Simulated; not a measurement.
## SrHfO3 (model cell, started as cubic perovskite with Hf in the octahedra): following an unstable mode

Wanted: the energy along a soft mode of SrHfO3 (model cell, started as cubic perovskite with Hf in the octahedra) and the structure at the end.

Program: an electronic-structure code. Level of theory: DFT PBEsol, scalar-relativistic, plane waves, PAW; PAW set soft_1. Results are calculated unless marked as measured.

The structure was built from a prototype and need not be the compound's stable phase.

## (1) Set-up

The structure is cubic, space group Pm-3m (No. 221). Conventional cell: a = 4.106 Å, b = 4.106 Å, c = 4.106 Å, α = 90.00°, β = 90.00°, γ = 90.00°. Sr has 12 O at 2.90 Å nearest. Hf has 6 O at 2.05 Å nearest. Nearest to O lie 2 Hf at 2.05 Å and 4 Sr at 2.90 Å. Farther neighbours and most contacts between anions are not listed.

## (2) Phonons on a q mesh

The cell comes from relaxations at this level that are not shown. Stability and thermal properties need the whole zone. Linear response on a 4×4×4 q mesh gives force constants as far as a supercell of that size would, and the tensors from the zone-centre run are typed in so that the long-range dipole term is interpolated apart.

input.yaml

```yaml
crystal:
  lattice:
    - [4.1062890954, 0.0, 0.0]
    - [0.0, 4.1062890954, 0.0]
    - [0.0, 0.0, 4.1062890954]
  atoms:
    - { symbol: Sr, position: [0.0, 0.0, 0.0] }
    - { symbol: Hf, position: [0.5, 0.5, 0.5] }
    - { symbol: O, position: [0.5, 0.5, 0.0] }
    - { symbol: O, position: [0.5, 0.0, 0.5] }
    - { symbol: O, position: [0.0, 0.5, 0.5] }
kpoints:
  mp_grid: { grid: [8, 8, 8] }
hamiltonian:
  xc: pbesol
  pseudopotentials: { kind: paw, paw: { folder: soft_1 }, xc_functional: pbe }
scf:
  occupations: { method: fixed }
output:
  eigenvalues: true
phonons:
  method: dfpt
  qmesh: [4, 4, 4]
  temperatures: { t_max: 1000, t_step: 50 }
  qpath:
    path:
      - [[0.0, 0.0, 0.0], [0.0, 0.5, 0.0], [0.5, 0.5, 0.0], [0.0, 0.0, 0.0], [0.5, 0.5, 0.5], [0.0, 0.5, 0.0]]
      - [[0.5, 0.5, 0.5], [0.5, 0.5, 0.0]]
    npoints: 10
  non_analytic_term:
    high_frequency_dielectric_tensor: [[4.4716, 0.0, 0.0], [0.0, 4.4716, 0.0], [0.0, 0.0, 4.4716]]
    born_effective_charges:
      - { species: Sr, tensor: [[2.5895, 0.0, 0.0], [0.0, 2.5895, 0.0], [0.0, 0.0, 2.5895]] }
      - { species: Hf, tensor: [[5.7673, 0.0, 0.0], [0.0, 5.7673, 0.0], [0.0, 0.0, 5.7673]] }
      - { species: O, tensor: [[-1.8567, 0.0, 0.0], [0.0, -1.8567, 0.0], [0.0, 0.0, -4.6434]] }
      - { species: O, tensor: [[-1.8567, 0.0, 0.0], [0.0, -4.6434, 0.0], [0.0, 0.0, -1.8567]] }
      - { species: O, tensor: [[-4.6434, 0.0, 0.0], [0.0, -1.8567, 0.0], [0.0, 0.0, -1.8567]] }
    source: "zone-centre run at this cell"
```

The run is started by

```console
$ dft run input.yaml --threads 4 --pin off --max-ram 16384MiB --backend cpu --events-out ev --progress --plain --runs-dir out
```

Numbers of over 12 decimals in the logs are rounded to 6 here.

The program printed:

```text
Engine: dft, aarch64-unknown-linux-gnu
Pseudopotentials: kind: paw
Pseudopotential: Sr, paw, valence charge 10, recommended cutoff 420 eV (normal), soft_1/Sr.paw
Pseudopotential: Hf, paw, valence charge 26, recommended cutoff 420 eV (normal), soft_1/Hf.paw
Pseudopotential: O, paw, valence charge 6, recommended cutoff 420 eV (normal), soft_1/O.paw
Functional definition: PBEsol
  exchange = pbesol_x
  correlation = pbesol_c
Crystal: 5 atoms, lattice volume = 69.239 Å³
Basis set: ecut = 420 eV, 1357 PW (Γ), exchange–correlation on 60×60×60 points (8 copies of the dense FFT grid, shifted against one another)
Bands: 33, of which v1, the nominal top of the filled ones, is band 27 counted from 1 (26 counted from 0)
Symmetry: 48 space group operations
k-points: 35 of 512
Non-local potential: Sr, projectors of the file, l = 0: 3, l = 1: 2, l = 2: 2
Non-local potential: Hf, projectors of the file, l = 0: 3, l = 1: 2, l = 2: 2, l = 3: 3
Non-local potential: O, projectors of the file, l = 0: 2, l = 1: 2, l = 2: 1
PAW form: soft (Blöchl's): semilocal exchange-correlation on the pseudo side does not see the compensation charge
PAW frozen core: Sr, regenerated for the run's functional, and the local potential with it (the file was generated under x = pbe(κ = 0.804, μ = 0.219515), c = pbe(β = 0.066725))
PAW frozen core: Hf, regenerated for the run's functional, and the local potential with it (the file was generated under x = pbe(κ = 0.804, μ = 0.219515), c = pbe(β = 0.066725))
PAW frozen core: O, regenerated for the run's functional, and the local potential with it (the file was generated under x = pbe(κ = 0.804, μ = 0.219515), c = pbe(β = 0.066725))
PAW one-centre angular grid: Sr, 110 points (default); XC on 64 Gauss nodes
PAW one-centre angular grid: Hf, 590 points (default); XC on 64 Gauss nodes
PAW one-centre angular grid: O, 110 points (default); XC on 64 Gauss nodes
Initial density: superposition of atomic densities (chi_scale 0.1, normalization cell, long waves kept (reshape's long-wave potential 0.00 eV rms))
Initial wavefunctions: pseudopotential atomic-orbital guess
Functional: x = pbesol(κ = 0.804, μ = 0.123457), c = pbesol(β = 0.046)
SCF iter   1: F=—  HF=-20784.020240 eV  |F-HF|=—  |Δ(HF+E_count)|=         —  Δρ=9.19e-2  dr2=4.77e0  ethr=3.10e-3  ⟨swp⟩=5.1  Hψ=4333  notcnv=0  defer=110
preconditioner: auto → Resta (q_TF=auto, 2.618 Å⁻¹)  ε∞=4.7  [insulator: Δε(μ)=2.194 eV  Ē_g=15.450 eV  n_scr=18 (ndim 8)  ℏωp=29.6 eV  f_vac=0.000  ε∞_Penn≈4.7]
SCF iter   2: F=—  HF=-20782.961010 eV  |F-HF|=—  |Δ(HF+E_count)|=    1.06e0  Δρ=3.39e-2  dr2=6.99e-1  ethr=3.10e-3  ⟨swp⟩=2.8  Hψ=2571  notcnv=0  defer=108
SCF iter   3: F=—  HF=-20782.799189 eV  |F-HF|=—  |Δ(HF+E_count)|=   1.62e-1  Δρ=1.87e-2  dr2=2.09e-1  ethr=1.29e-3  ⟨swp⟩=2.0  Hψ=1750  notcnv=0  defer=119
SCF iter   4: F=—  HF=-20782.772925 eV  |F-HF|=—  |Δ(HF+E_count)|=   2.63e-2  Δρ=6.12e-3  dr2=1.36e-2  ethr=3.88e-4  ⟨swp⟩=3.0  Hψ=2195  notcnv=0  defer=127
SCF iter   5: F=—  HF=-20782.779735 eV  |F-HF|=—  |Δ(HF+E_count)|=   6.81e-3  Δρ=2.40e-3  dr2=3.41e-3  ethr=2.51e-5  ⟨swp⟩=2.0  Hψ=1945  notcnv=0  defer=134
SCF iter   6: F=—  HF=-20782.780300 eV  |F-HF|=—  |Δ(HF+E_count)|=   5.66e-4  Δρ=4.08e-4  dr2=1.17e-4  ethr=6.32e-6  ⟨swp⟩=2.2  Hψ=2124  notcnv=0  defer=134
SCF iter   7: F=—  HF=-20782.780460 eV  |F-HF|=—  |Δ(HF+E_count)|=   1.60e-4  Δρ=1.60e-4  dr2=1.91e-5  ethr=2.16e-7  ⟨swp⟩=2.0  Hψ=2049  notcnv=0  defer=118
SCF iter   8: F=—  HF=-20782.780493 eV  |F-HF|=—  |Δ(HF+E_count)|=   3.25e-5  Δρ=5.23e-5  dr2=2.21e-6  ethr=3.54e-8  ⟨swp⟩=2.0  Hψ=1972  notcnv=0  defer=87
SCF iter   9: F=—  HF=-20782.780490 eV  |F-HF|=—  |Δ(HF+E_count)|=   2.60e-6  Δρ=1.11e-5  dr2=1.12e-7  ethr=4.10e-9  ⟨swp⟩=2.3  Hψ=1942  notcnv=0  defer=73
SCF iter  10: F=—  HF=-20782.780490 eV  |F-HF|=—  |Δ(HF+E_count)|=   3.17e-9  Δρ=1.62e-6  dr2=1.33e-9  ethr=2.07e-10  ⟨swp⟩=2.2  Hψ=1883  notcnv=0  defer=73
SCF iter  11: F=—  HF=-20782.780490 eV  |F-HF|=—  |Δ(HF+E_count)|=  6.11e-10  Δρ=2.57e-7  dr2=3.31e-11  ethr=2.47e-12  ⟨swp⟩=2.2  Hψ=2020  notcnv=0  defer=73
SCF iter  12: F=-20782.780490 eV  HF=-20782.780490 eV  |F-HF|=3.64e-12  |Δ(HF+E_count)|=  1.46e-11  Δρ=1.06e-7  dr2=4.90e-12  ethr=1.00e-12  ⟨swp⟩=15.6  Hψ=8012  notcnv=0
SCF 1 converged in 12 iterations: F = -20782.780490 eV  dr2 = 4.90e-12
  greatest PAW one-centre occupation: 0.999 electrons in one spin orbital (limit 2), on the Hf atom at site 1 (counted from 0), in its partial waves of l = 0
NSCF: frozen V_eff on 35 k-points
NSCF: frozen V_eff on 125 k-points
DFPT response loops at q = (0, 0, 0) (fractional): preconditioner auto → none (the input reference at scf.mixing.eps_inf says where Resta's filter doesn't serve); β = 0.50; Broyden in place of MSR1
NSCF: frozen V_eff on 400 k-points
DFPT response loops at q = (0, 0, 0.25) (fractional): preconditioner auto → Resta (q_TF=auto, 2.618 Å⁻¹)  ε∞=4.0 (no band partly filled); β = 1.00, the filter's whole step (`scf.mixing.beta` (0.50) is not read by the response loops at its default; to damp them type it under 1.00, their step now; it binds the ground state too); Broyden in place of MSR1
NSCF: frozen V_eff on 250 k-points
DFPT response loops at q = (0, 0, -0.5) (fractional): mixed as the last ones told, above
NSCF: frozen V_eff on 640 k-points
DFPT response loops at q = (0, 0.25, 0.25) (fractional): mixed as the last ones told, above
NSCF: frozen V_eff on 400 k-points
DFPT response loops at q = (0, 0.25, -0.5) (fractional): mixed as the last ones told, above
NSCF: frozen V_eff on 250 k-points
DFPT response loops at q = (0, -0.5, -0.5) (fractional): mixed as the last ones told, above
NSCF: frozen V_eff on 1024 k-points
DFPT response loops at q = (0.25, 0.25, 0.25) (fractional): preconditioner auto → none (the input reference at scf.mixing.eps_inf says where Resta's filter doesn't serve); β = 0.50; Broyden in place of MSR1
NSCF: frozen V_eff on 640 k-points
DFPT response loops at q = (0.25, 0.25, -0.5) (fractional): preconditioner auto → Resta (q_TF=auto, 2.618 Å⁻¹)  ε∞=4.0 (no band partly filled); β = 1.00, the filter's whole step (`scf.mixing.beta` (0.50) is not read by the response loops at its default; to damp them type it under 1.00, their step now; it binds the ground state too); Broyden in place of MSR1
NSCF: frozen V_eff on 400 k-points
DFPT response loops at q = (0.25, -0.5, -0.5) (fractional): mixed as the last ones told, above
NSCF: frozen V_eff on 250 k-points
DFPT response loops at q = (-0.5, -0.5, -0.5) (fractional): preconditioner auto → none (the input reference at scf.mixing.eps_inf says where Resta's filter doesn't serve); β = 0.50; Broyden in place of MSR1
SCF converged after 12 iterations
Free energy (F): -20782.780490 eV
Harris-Foulkes:  -20782.780490 eV  (|F-HF|=3.64e-12)
Internal energy: -20782.780490 eV  (E = F + TS)
E sigma→0 (E₀):  -20782.780490 eV
Fermi energy:    10.344958 eV
--- Per-component energies (eV) ---
  E_band       = -152.109326
  E_kinetic    = 1145.111014
  E_local      = -9516.775180  (includes V_loc(G=0)·N_el)
  E_nonlocal   = 464.287065
  E_hartree    = 4341.771169
  E_xc         = -651.961512
  E_vxc        = -684.173250  (∫ρ·V_xc dr)
  E_paw        = -10692.053112  (= ΣΔE_a)
  E_vpaw       = -244.103679  (= ΣTr[D̂ρ^β])
  E_aug_tail   = 0.002306  (compensation charges beyond the density's cutoff)
  E_ewald      = -5874.653509
  E_core_change = 1.491268  (= ΣΔE_core)
  E_smearing   = -0.000000  (= −TS)
  E_closure    = -0.000000  (closes the sum)
  Σ components = -20782.780490   (vs F -20782.780490, Δ=0.00e0)
--- Band table (eV; the first three rows and the last of 35) ---
  k-point 0: bands = [... 23 lower, 9.3641, 10.1688, 10.1688, 10.1688, 14.0688, 14.0688, 14.0688, 14.9097, ... 2 higher]
  k-point 1: bands = [... 23 lower, 9.2506, 9.6536, 10.1139, 10.1139, 14.1370, 14.4582, 14.4582, 15.2568, ... 2 higher]
  k-point 2: bands = [... 23 lower, 8.8338, 9.0007, 10.0325, 10.0325, 14.3197, 15.3857, 15.3857, 15.9444, ... 2 higher]
  k-point 34: bands = [... 23 lower, 6.8127, 10.3450, 10.3450, 10.3450, 16.5495, 16.5495, 16.5495, 18.6045, ... 2 higher]
--- Phonons (Γ-DFPT): 4 representative perturbations + reference (Σ response iterations 12) ---
  ASR residual: 8.733e-5 → 0.000e0 eV/Å²; symmetrization residual: 2.212e-6 eV/Å²
  ASR residual per site (eV/Å²): 4.91e-5 2.75e-5 8.73e-5 8.73e-5 8.73e-5
  Γ frequencies (cm⁻¹): -58.75 -58.75 -58.75 0.00 0.00 0.00 120.16 120.16 120.16 179.47 179.47 179.47 587.67 587.67 587.67
--- Phonons (arbitrary-q DFPT): 10 irreducible q on the 4×4×4 mesh ---
  q = [0.0000, 0.0000, 0.0000] (star 1, of the zone-centre solve; hermiticity 2.43e-7, symmetrization 4.92e-12): -58.75 -58.75 -58.75 -0.00 -0.00 0.00 120.16 120.16 120.16 179.47 179.47 179.47 587.67 587.67 587.67
  q = [0.0000, 0.0000, 0.2500] (star 6, 9 solved perturbations in 1560 linear systems a pass and spin channel, the states on 200 of 512 k-point pairs; hermiticity 2.02e-7, symmetrization 2.00e-12): -14.23 -14.23 51.58 51.58 114.11 144.63 149.16 153.07 153.07 201.88 201.88 360.90 583.82 583.82 777.64
  q = [0.0000, 0.0000, -0.5000] (star 3, 9 solved perturbations in 975 linear systems a pass and spin channel, the states on 125 of 512 k-point pairs; hermiticity 1.79e-7, symmetrization 1.46e-13): 46.17 46.17 64.77 64.77 144.49 156.89 156.89 170.93 176.88 240.47 240.47 372.11 579.61 579.61 798.22
  q = [0.0000, 0.2500, 0.2500] (star 12, 9 solved perturbations in 2460 linear systems a pass and spin channel, the states on 320 of 512 k-point pairs; hermiticity 1.12e-7, symmetrization 6.67e-14): -60.95 38.94 39.06 84.85 88.75 130.30 140.60 194.48 205.50 239.98 250.84 370.40 580.01 624.30 798.74
  q = [0.0000, 0.2500, -0.5000] (star 12, 15 solved perturbations on 200 of 512 k-point pairs; hermiticity 9.44e-8, symmetrization 6.16e-14): -85.77 43.05 55.92 61.66 96.89 134.41 171.40 200.84 241.11 259.02 286.45 379.30 575.86 631.05 818.36
  q = [0.0000, -0.5000, -0.5000] (star 3, 9 solved perturbations in 975 linear systems a pass and spin channel, the states on 125 of 512 k-point pairs; hermiticity 1.50e-7, symmetrization 4.68e-13): -163.56 -19.41 -19.41 63.97 104.61 166.96 166.96 241.82 241.82 301.89 301.89 386.78 571.77 649.77 838.41
  q = [0.2500, 0.2500, 0.2500] (star 8, 4 solved perturbations in 1376 linear systems a pass and spin channel, the states on 512 of 512 k-point pairs; hermiticity 4.24e-8, symmetrization 7.64e-13): -70.50 -39.10 -39.10 66.38 66.38 76.74 178.97 192.05 192.05 299.07 299.07 370.84 620.19 620.19 817.39
  q = [0.2500, 0.2500, -0.5000] (star 12, 9 solved perturbations in 2460 linear systems a pass and spin channel, the states on 320 of 512 k-point pairs; hermiticity 1.28e-7, symmetrization 1.75e-13): -108.26 -67.71 -17.47 57.97 59.78 80.58 182.17 186.06 238.74 314.86 327.49 375.25 616.02 632.64 835.18
  q = [0.2500, -0.5000, -0.5000] (star 6, 9 solved perturbations in 1560 linear systems a pass and spin channel, the states on 200 of 512 k-point pairs; hermiticity 1.22e-7, symmetrization 6.80e-14): -169.74 -93.22 -93.22 67.43 67.80 67.80 177.61 236.12 236.12 342.54 342.54 376.40 618.52 645.13 852.00
  q = [-0.5000, -0.5000, -0.5000] (star 1, 4 solved perturbations in 350 linear systems a pass and spin channel, the states on 125 of 512 k-point pairs; hermiticity 1.76e-7, symmetrization 3.33e-12): -175.82 -175.82 -175.82 68.27 68.27 68.27 230.32 230.32 230.32 365.51 365.51 365.51 640.43 640.43 866.04
  sum rule: each row above includes the acoustic sum rule's correction from the zone centre's row sums; it moved no ω² by more than (1.22 cm⁻¹)²
  mesh force constants: q→R imaginary residual 1.28e-18; ASR residual 8.733e-5 → 0.000e0 eV/Å²; symmetrization residual 1.776e-14 eV/Å²
  interpolated dispersion: 63 rows × 15 modes
  density of states and harmonic sums: on the 16×16×16 q-mesh, interpolated from the force constants of a 4×4×4 supercell (with the dipole–dipole term of supplied tensors)
  largest difference from the sums on the solved wave vectors: F 1.00e-1 eV, S 1.35e-4 and C_V 3.45e-5 eV/K
  zero-point energy: 0.239802 eV/cell   skipped modes (ω ≤ 0): 292, of them read as no rigid motion or as one in doubt: 289 (1.660e0 modes/cell left out, lowest -175.82 cm⁻¹)   left out of the sums: 1.11e-1 of the cell's modes: C_V's classical limit lies that fraction below 3 k_B per atom; for a crystal, a wire or a layer, F and S can be off by more, and a phonons.interpolated_qmesh denser along its periods is the remedy for the sampling
```

Elapsed: 18 min, on 4 threads of Arm Neoverse V1, shared host; peak memory 2.9 GiB; 71 min of CPU time.

Numbers from this step:

| Property | Result |
| --- | --- |
| gap on the k-mesh | 3.724 eV |
| volume per atom | 13.85 Å³ |
| sum-rule residual before enforcement | 8.73e-5 eV/Å² |
| lowest frequency on the path | -175.8 cm⁻¹ |
| point group | m-3m |
| highest frequency on the path or at a solved wavevector | 866.0 cm⁻¹ |
| highest optical mode at the zone centre (no LO-TO term) | 587.7 cm⁻¹ |
| lowest optical zone-centre mode | -58.75 cm⁻¹ |
| lowest mode on the q mesh (acoustic modes at Γ apart) | -175.8 cm⁻¹ |

Frequencies (cm⁻¹) solved at each irreducible wavevector; negative means imaginary. Frequencies by wavevector, by row:

```
q in reciprocal lattice units  star  mode 1  mode 2  mode 3  mode 4  mode 13  mode 14  mode 15
                        0 0 0     1   -58.8   -58.8   -58.8       0    587.7    587.7    587.7
                     0 0 0.25     6   -14.2   -14.2    51.6    51.6    583.8    583.8    777.6
                     0 0 -0.5     3    46.2    46.2    64.8    64.8    579.6    579.6    798.2
                  0 0.25 0.25    12     -61    38.9    39.1    84.8      580    624.3    798.7
                  0 0.25 -0.5    12   -85.8      43    55.9    61.7    575.9      631    818.4
                  0 -0.5 -0.5     3  -163.6   -19.4   -19.4      64    571.8    649.8    838.4
               0.25 0.25 0.25     8   -70.5   -39.1   -39.1    66.4    620.2    620.2    817.4
               0.25 0.25 -0.5    12  -108.3   -67.7   -17.5      58      616    632.6    835.2
               0.25 -0.5 -0.5     6  -169.7   -93.2   -93.2    67.4    618.5    645.1      852
               -0.5 -0.5 -0.5     1  -175.8  -175.8  -175.8    68.3    640.4    640.4      866
```

Interpolated from a 4×4×4 q mesh, with the LO-TO term (at Γ the limit along the path; where Γ stands inside the path, tables give the limit on arrival). The phonon branches at the labelled points (cm⁻¹):

```
    point  branch 1  branch 2  branch 3  branch 4  branch 12  branch 13  branch 14  branch 15
        Γ       -59       -59         0         0        348        588        588        752
  halfway       -14       -14        52        52        361        584        584        778
        X        46        46        65        65        372        580        580        798
  halfway       -86        43        56        62        379        576        631        818
        M      -164       -19       -19        64        387        572        650        838
  halfway       -61        39        39        85        370        580        624        799
        Γ       -59       -59         0         0        348        588        588        752
  halfway       -70       -39       -39        66        371        620        620        817
        R      -176      -176      -176        68        366        640        640        866
  halfway      -108       -68       -18        58        375        616        633        835
        X        46        46        65        65        372        580        580        798
jump to R      -176      -176      -176        68        366        640        640        866
  halfway      -170       -93       -93        67        376        618        645        852
        M      -164       -19       -19        64        387        572        650        838
```

Symmetry leaves 10 wavevectors to solve. The lowest mode among them, the acoustic zeros apart, lies at q = (-0.5, -0.5, -0.5) and is imaginary, 175.8i cm⁻¹, so the energy falls along it.

[end of part 1 of 3]

[Logs are printed without paths, hosts, clocks, repeated set-up lines and the standing remarks that a program may print on its own settings, such as how far it seeks lower states.]

[Hosts, paths, dates, database ids (printed as entryN), source tags and the programs' standing remarks are cut or masked in the printed files.]
